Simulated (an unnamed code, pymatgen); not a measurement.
**From a powder pattern to the unit cell**

A single-phase powder gives the lines below with neutrons of λ = 1.909 Å (absorption by B left out). Its formula is Zr2SnB.

Simulated with pymatgen: kinematic powder neutron diffraction, constant wavelength, bound coherent scattering lengths of natural elements, Lorentz factor 1/(sin² θ cos θ), nuclear scattering alone; no thermal factor. Listed are all lines between 10° and 90°, the first 20.

```
2θ (°)   d (Å)      I
14.724  7.4492   13.5
29.698  3.7246    1.2
36.974  3.0102    5.2
37.749  2.9506    0.4
39.997  2.7910    9.5
43.529  2.5742  100.0
45.213  2.4831   11.3
48.121  2.3412   10.5
59.776  1.9155   45.2
61.666  1.8623    1.3
66.626  1.7380   53.6
66.630  1.7378    0.9
68.660  1.6925    5.0
74.126  1.5837    3.1
74.610  1.5749    1.6
78.717  1.5051    1.6
79.197  1.4975    0.1
79.684  1.4898    1.6
80.630  1.4753    3.3
82.301  1.4505   38.3
```

Q: What are the crystal system, the lattice parameters and the possible space groups?

The lines index on hexagonal axes, where 1/d² = 4(h² + hk + k²)/(3a²) + l²/c². Least squares over the listed lines gives 4/(3a²) = 0.110358 and 1/c² = 0.004505 Å⁻².

| 2θ (°) | 1/d² obs | hkl | 1/d² calc |
| --- | --- | --- | --- |
| 14.724 | 0.01802 | 002 | 0.01802 |
| 29.698 | 0.07209 | 004 | 0.07208 |
| 36.974 | 0.11036 | 100 | 0.11036 |
| 37.749 | 0.11486 | 101 | 0.11486 |
| 39.997 | 0.12838 | 102 | 0.12838 |
| 43.529 | 0.15091 | 103 | 0.15091 |
| 45.213 | 0.16219 | 006 | 0.16219 |
| 48.121 | 0.18244 | 104 | 0.18244 |
| 59.776 | 0.27255 | 106 | 0.27255 |
| 61.666 | 0.28834 | 008 | 0.28834 |
| 66.626 | 0.33108 | 110 | 0.33107 |
| 66.630 | 0.33111 | 107 | 0.33112 |
| 68.660 | 0.34909 | 112 | 0.34910 |
| 74.126 | 0.39869 | 108 | 0.39869 |
| 74.610 | 0.40316 | 114 | 0.40316 |
| 78.717 | 0.44143 | 200 | 0.44143 |
| 79.197 | 0.44594 | 201 | 0.44594 |
| 79.684 | 0.45053 | 0 0 10 | 0.45053 |
| 80.630 | 0.45945 | 202 | 0.45945 |
| 82.301 | 0.47528 | 109 | 0.47528 |

Cell: a = 3.4759 Å, c = 14.8984 Å; volume 155.9 Å³.

In the true structure no condition holds for general hkl: the lattice is primitive. Further conditions: hhl: l=2n (conditions on zones mark glide planes, those on rows screw axes). Absences alone leave P31c, P-31c, P6_3mc, P-62c and P6_3/mmc; intensities must choose among them.

In the model, 2 formula units of Zr2SnB fill the cell, 19.5 Å³ a site, density 6.65 g/cm³.

Structure used (Zr2SnB, P6_3/mmc (no. 194)):

| site | atom | x | y | z |
| --- | --- | --- | --- | --- |
| 2d | Sn | 2/3 | 1/3 | 1/4 |
| 4f | Zr | 2/3 | 1/3 | 0.9133 |
| 2a | B | 0 | 0 | 1/2 |

A made-up structure: cell and coordinates come from a PBE relaxation of a made-up starting structure.

What the underlying runs cost (Zr2SnB), all on 4 threads of AMD EPYC 7B13 (Zen 3), shared host:

| program | run | level | atoms | k-mesh | cutoff | wall time |
| --- | --- | --- | --- | --- | --- | --- |
| pymatgen | neutron powder pattern | – | – | – | – | 1.6 s |
| unnamed code | cell relaxation | PBE | 8 | 9×9×2 | 420 eV | 12 s |

[Logs are printed without paths, hosts, clocks, repeated set-up lines and the standing remarks that a program may print on its own settings, such as how far it seeks lower states.]

[A formula made up here can match a known compound.]
